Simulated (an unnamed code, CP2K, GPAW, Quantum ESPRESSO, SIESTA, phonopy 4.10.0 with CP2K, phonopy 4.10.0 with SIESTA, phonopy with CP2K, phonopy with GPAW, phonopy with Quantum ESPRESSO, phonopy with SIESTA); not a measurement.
# TiO2 (P-6m2): zone-centre modes from displaced atoms, part 2 of 2

Aim: the zone-centre modes of TiO2 (P-6m2) from the forces on displaced atoms, in more than one program.

Quantum ESPRESSO 7.5; DFT LDA, scalar-relativistic, plane waves, JTH PAW pseudopotentials (first level; the others are named where they enter).

So far, highest optical zone-centre mode (no LO-TO term) (cm⁻¹): step 5 (from forces to phonons, Quantum ESPRESSO LDA (own cell)) 746; step 8 (force constants by phonopy, GPAW LDA (own cell)) 746.

### 12. From forces to phonons, SIESTA LDA TZP (own cell)

Input file phonons.py:

```python
import numpy as np
import phonopy

ph = phonopy.load('phonopy_disp.yaml', produce_fc=False, is_nac=False)
f = np.load('forces.npy')
ph.forces = f - f.mean(axis=1, keepdims=True)
ph.produce_force_constants()
ph.symmetrize_force_constants()
ph.run_qpoints([[0, 0, 0]])
print('THz', np.round(ph.qpoints.frequencies[0], 3))
ph.set_irreps([0, 0, 0], degeneracy_tolerance=0.05)
ph.show_irreps()
```

Started as:

```bash
> python phonons.py
```

Worked out from the results:

```
highest optical zone-centre mode (no LO-TO term) : 780.0 cm⁻¹
lowest optical zone-centre mode                  : -324.7 cm⁻¹
```

No LO-TO term; unit eigenvectors of the mass-weighted matrix. Modes at Γ, with each element's share of the kinetic energy (negative means imaginary):

| mode | frequency (cm⁻¹) | Ti % | O % |
| --- | --- | --- | --- |
| 1 | -324.7 | 0 | 100 |
| 2 | -324.7 | 0 | 100 |
| 3 | 0.0 | 60 | 40 |
| 4 | 0.0 | 60 | 40 |
| 5 | 0.0 | 60 | 40 |
| 6 | 475.8 | 40 | 60 |
| 7 | 475.8 | 40 | 60 |
| 8 | 666.0 | 40 | 60 |
| 9 | 780.0 | 0 | 100 |

The highest optical mode goes from 746 cm⁻¹ in the first level to 780 cm⁻¹, in a cell 3.1 % smaller, which alone would push it that way.

### 13. Side by side: Quantum ESPRESSO LDA JTH PAW 50 (own cell) and SIESTA LDA TZP (own cell)

Modes are paired by rank here, not by symmetry.

Worked out from the results:

| Item | Value |
| --- | --- |
| root-mean-square difference | 28.66 cm⁻¹ |
| largest difference | 35.52 cm⁻¹ |

Mode numbers are those of the first run; the acoustic modes at Γ are left out. Frequencies side by side, by row:

| q (reciprocal lattice) | mode | Quantum ESPRESSO LDA JTH PAW 50 (own cell) (cm⁻¹) | SIESTA LDA TZP (own cell) (cm⁻¹) |
| --- | --- | --- | --- |
| 0 0 0 | 1 | -306.7 | -324.7 |
| 0 0 0 | 2 | -306.7 | -324.7 |
| 0 0 0 | 6 | 445.5 | 475.8 |
| 0 0 0 | 7 | 445.5 | 475.8 |
| 0 0 0 | 8 | 630.4 | 666 |
| 0 0 0 | 9 | 745.6 | 780 |

The largest difference on the solved modes is 35.5 cm⁻¹, 4.8 % of the first level's highest frequency, between 630 and 666 cm⁻¹ as paired by rank.

### 14. Relaxing the atoms, CP2K GFN1-xTB

The cell is kept, and the atoms are brought to rest at this level, so that the force constants belong to its own geometry. Extended tight binding keeps a minimal basis and fitted matrix elements, to save cost against DFT; its parameters were fitted to molecules.

This step: GFN1-xTB tight binding, periodic (CP2K 2026.2).

Input file relax.py:

```python
import os
import numpy as np
from ase.io import read, write
from ase.calculators.cp2k import CP2K
from ase.constraints import FixSymmetry
from ase.optimize import BFGS

INP = '''&FORCE_EVAL
 &DFT
  &QS
   METHOD xTB
   EPS_DEFAULT 1E-12
   &XTB
    GFN_TYPE 1
    DO_EWALD T
    CHECK_ATOMIC_CHARGES F
   &END
  &END
  &POISSON
   &EWALD
    EWALD_TYPE SPME
    ALPHA 1.0
    GMAX 75
   &END
  &END
  &KPOINTS
   SCHEME MONKHORST-PACK 9 9 1
   GAMMA_CENTERED T
  &END
  &SCF
   EPS_SCF 1E-6
   SCF_GUESS ATOMIC
   ADDED_MOS 8
   &DIAGONALIZATION
   &END
   &MIXING
    METHOD BROYDEN_MIXING
    ALPHA 0.2
    NBUFFER 10
   &END
   &SMEAR
    METHOD FERMI_DIRAC
    ELECTRONIC_TEMPERATURE 300
   &END
  &END
 &END
&END'''

def calculator(label):
    return CP2K(command='mpirun -n 2 cp2k.psmp -s', label=label, xc=None, basis_set=None, basis_set_file=None, potential_file=None,
                pseudo_potential=None, cutoff=None, max_scf=200, poisson_solver=None, stress_tensor=False, print_level='MEDIUM', inp=INP)

atoms = read('POSCAR')
atoms.set_constraint(FixSymmetry(atoms, symprec=1e-3))
atoms.calc = calculator('relax')
opt = BFGS(atoms, trajectory='relax.traj')
if not opt.run(fmax=0.002, steps=80):
    raise RuntimeError('relaxation not converged')
print('cell', atoms.cell.cellpar().round(4), 'volume per atom', round(atoms.get_volume() / len(atoms), 4))
```

Input file POSCAR:

```
Ti O 
 1.0000000000000000
     2.8266973169689691    0.0000000000000000    0.0000000000000000
    -1.4133486834844842    2.4479916708706839    0.0000000000000000
     0.0000000000000000    0.0000000000000000   20.0000000000000000
 Ti  O  
   1   2
Direct
  0.3333333333333334  0.6666666666666666  0.5000000000000000
  0.6666666666666666  0.3333333333333334  0.5555455000000000
  0.6666666666666666  0.3333333333333334  0.4444545000000000
```

Started as:

```bash
> python relax.py
```

No atom moved by 0.005 Å in the relaxation.

Numbers from this step:

```
area per atom : 2.307 Å²
```

The free energy falls by 0.0 meV an atom, and the optimiser's largest gradient ends at 3.4e-5 eV/Å.

### 15. Displaced cells, CP2K GFN1-xTB

Input file forces.py:

```python
import os
import numpy as np
from ase.io import read, write
from ase.calculators.cp2k import CP2K
from glob import glob

INP = '''&FORCE_EVAL
 &DFT
  &QS
   METHOD xTB
   EPS_DEFAULT 1E-12
   &XTB
    GFN_TYPE 1
    DO_EWALD T
    CHECK_ATOMIC_CHARGES F
   &END
  &END
  &POISSON
   &EWALD
    EWALD_TYPE SPME
    ALPHA 1.0
    GMAX 75
   &END
  &END
  &KPOINTS
   SCHEME MONKHORST-PACK 9 9 1
   GAMMA_CENTERED T
  &END
  &SCF
   EPS_SCF 1E-6
   SCF_GUESS ATOMIC
   ADDED_MOS 8
   &DIAGONALIZATION
   &END
   &MIXING
    METHOD BROYDEN_MIXING
    ALPHA 0.2
    NBUFFER 10
   &END
   &SMEAR
    METHOD FERMI_DIRAC
    ELECTRONIC_TEMPERATURE 300
   &END
  &END
 &END
&END'''

def calculator(label):
    return CP2K(command='mpirun -n 2 cp2k.psmp -s', label=label, xc=None, basis_set=None, basis_set_file=None, potential_file=None,
                pseudo_potential=None, cutoff=None, max_scf=200, poisson_solver=None, stress_tensor=False, print_level='MEDIUM', inp=INP)

forces = []
for name in sorted(glob('POSCAR-*')):
    atoms = read(name, format='vasp')
    atoms.calc = calculator(name.replace('POSCAR', 'disp'))
    forces.append(atoms.get_forces())
    print(name, 'energy', round(atoms.get_potential_energy(), 6), 'eV  largest force', round(float(abs(forces[-1]).max()), 5), 'eV/A', flush=True)
    atoms.calc.close()
np.save('forces.npy', np.array(forces))
```

Input file POSCAR:

```
Ti O 
 1.0000000000000000
     2.8266973169689691    0.0000000000000000    0.0000000000000000
    -1.4133486834844842    2.4479916708706839    0.0000000000000000
     0.0000000000000000    0.0000000000000000   20.0000000000000000
 Ti  O  
   1   2
Direct
  0.3333333333333333  0.6666666666666666  0.5000000000000000
  0.6666666666666666  0.3333333333333333  0.5555279000000000
  0.6666666666666666  0.3333333333333333  0.4444721000000000
```

Input file displace.py:

```python
import phonopy
from phonopy.interface.calculator import read_crystal_structure, write_supercells_with_displacements

cell, info = read_crystal_structure('POSCAR', interface_mode='vasp')
ph = phonopy.Phonopy(cell, supercell_matrix=[1, 1, 1], primitive_matrix='P')
ph.generate_displacements(distance=0.03)
write_supercells_with_displacements('vasp', ph.supercell, ph.supercells_with_displacements)
ph.save('phonopy_disp.yaml')
print(len(ph.supercells_with_displacements), 'displaced supercells of', len(ph.supercell), 'atoms')
```

Started as:

```bash
> python displace.py
> python forces.py
```

Worked out from the results:

```yaml
net_force_left_over_by_displaced_cell: 0, 0, 0 eV/Å
```

The largest force components lie between 0.45 and 0.56 eV/Å.

### 16. From forces to phonons, CP2K GFN1-xTB

phonons.py is that of step 12.

Started as:

```bash
> python phonons.py
```

Numbers from this step:

| Quantity | Value |
| --- | --- |
| highest optical zone-centre mode (no LO-TO term) | 698.5 cm⁻¹ |
| lowest optical zone-centre mode | -207.1 cm⁻¹ |

No LO-TO term; unit eigenvectors of the mass-weighted matrix. The modes at Γ (shares of kinetic energy by element, %) (negative means imaginary):

| mode | frequency (cm⁻¹) | Ti % | O % |
| --- | --- | --- | --- |
| 1 | -207.1 | 0 | 100 |
| 2 | -207.1 | 0 | 100 |
| 3 | 0.0 | 60 | 40 |
| 4 | 0.0 | 60 | 40 |
| 5 | 0.0 | 60 | 40 |
| 6 | 260.5 | 40 | 60 |
| 7 | 260.5 | 40 | 60 |
| 8 | 463.1 | 40 | 60 |
| 9 | 698.5 | 0 | 100 |

Displacements in mode 1 (-207.1 cm⁻¹), the largest set to 1:
```
Ti1  0.00  0.00  0.00
O2   0.27  1.00  0.00
O3  -0.27 -1.00  0.00
```

Displacements in mode 7 (260.5 cm⁻¹), the largest set to 1:
```
Ti1  0.18  0.67  0.00
O2  -0.27 -1.00  0.00
O3  -0.27 -1.00  0.00
```

The highest optical mode goes from 746 cm⁻¹ in the first level to 698 cm⁻¹ in the same cell, which was relaxed with LDA and not with GFN1-xTB.

### 17. Side by side: Quantum ESPRESSO LDA JTH PAW 50 (own cell) and CP2K GFN1-xTB

Worked out from the results:

| Item | Value |
| --- | --- |
| root-mean-square difference | 140.5 cm⁻¹ |
| largest difference | 185.0 cm⁻¹ |

Mode numbers are those of the first run; the acoustic modes at Γ are left out. Frequencies side by side, by row:

| q (reciprocal lattice) | mode | Quantum ESPRESSO LDA JTH PAW 50 (own cell) (cm⁻¹) | CP2K GFN1-xTB (cm⁻¹) |
| --- | --- | --- | --- |
| 0 0 0 | 1 | -306.7 | -207.1 |
| 0 0 0 | 2 | -306.7 | -207.1 |
| 0 0 0 | 6 | 445.5 | 260.5 |
| 0 0 0 | 7 | 445.5 | 260.5 |
| 0 0 0 | 8 | 630.4 | 463.1 |
| 0 0 0 | 9 | 745.6 | 698.5 |

The largest difference on the solved modes is 185.0 cm⁻¹, 25 % of the first level's highest frequency, between 445 and 260 cm⁻¹ as paired by rank.

### 18. The ladder

Results are set side by side.

Optical modes at the zone centre, no LO-TO term. Levels:

| level | volume (Å³/atom) | highest (cm⁻¹) | median (cm⁻¹) | lowest optical (cm⁻¹) | imaginary modes |
| --- | --- | --- | --- | --- | --- |
| Quantum ESPRESSO LDA JTH PAW 50 (own cell) | 46.13 | 745.6 | 445.5 | -306.7 | 2 |
| GPAW LDA 650 (own cell) | 46.23 | 746 | 443.9 | -301.9 | 2 |
| SIESTA LDA TZP (own cell) | 44.7 | 780 | 475.8 | -324.7 | 2 |
| CP2K GFN1-xTB | 46.13 | 698.5 | 260.5 | -207.1 | 2 |

The highest mode spans 698.5 to 780.0 cm⁻¹ over the rows.

### 19. What came out

```
space group after relaxation                                                : P-6m2
highest and lowest optical mode, Quantum ESPRESSO LDA JTH PAW 50 (own cell) : 746 and -307 cm⁻¹
highest and lowest optical mode, GPAW LDA 650 (own cell)                    : 746 and -302 cm⁻¹
highest and lowest optical mode, SIESTA LDA TZP (own cell)                  : 780 and -325 cm⁻¹
highest and lowest optical mode, CP2K GFN1-xTB                              : 698 and -207 cm⁻¹
highest optical zone-centre mode (no LO-TO term) (first level)              : 745.6 cm⁻¹
```

**Reading.** With Quantum ESPRESSO LDA the optical modes of TiO2 at the zone centre run from 307i to 746 cm⁻¹, so the structure is a saddle point at this level. In the first level's cell, CP2K GFN1-xTB misses Quantum ESPRESSO LDA JTH PAW 50 by 19 % of its highest frequency (root mean square). Each in its own relaxed cell, GPAW LDA 650 misses Quantum ESPRESSO LDA JTH PAW 50 by 0.39 %, and SIESTA LDA TZP, the farthest, misses it by 3.8 % of its highest frequency (root mean square). Of the further levels GPAW LDA 650 (own cell) and SIESTA LDA TZP (own cell) stand closest, 4.1 % apart by the same measure. Imaginary modes count as negative numbers here; near zero a small change of the force constants moves a frequency far, so these shares overstate differences in soft modes and another measure could rank the levels otherwise. Where modes are paired by rank, a crossing of modes can hide larger changes than these shares show. Every level has imaginary modes at the zone centre, so this structure is a saddle point. Fitted and semiempirical models are trusted only near the systems that they were fitted to. These are harmonic frequencies at zero temperature: anharmonic shifts and linewidths and thermal expansion are left out. The sheet is repeated along c with vacuum between and no cut of the Coulomb interaction. The unnamed code's run uses PAW files made for PBE under another functional. The sheet was typed on a prototype.

[Host names and launcher messages were left out of these logs when they were recorded.]

[Logs are printed without paths, hosts, clocks, repeated set-up lines and the standing remarks that a program may print on its own settings, such as how far it seeks lower states.]

[Hosts, paths, dates, database ids (printed as entryN), source tags and the programs' standing remarks are cut or masked in the printed files.]
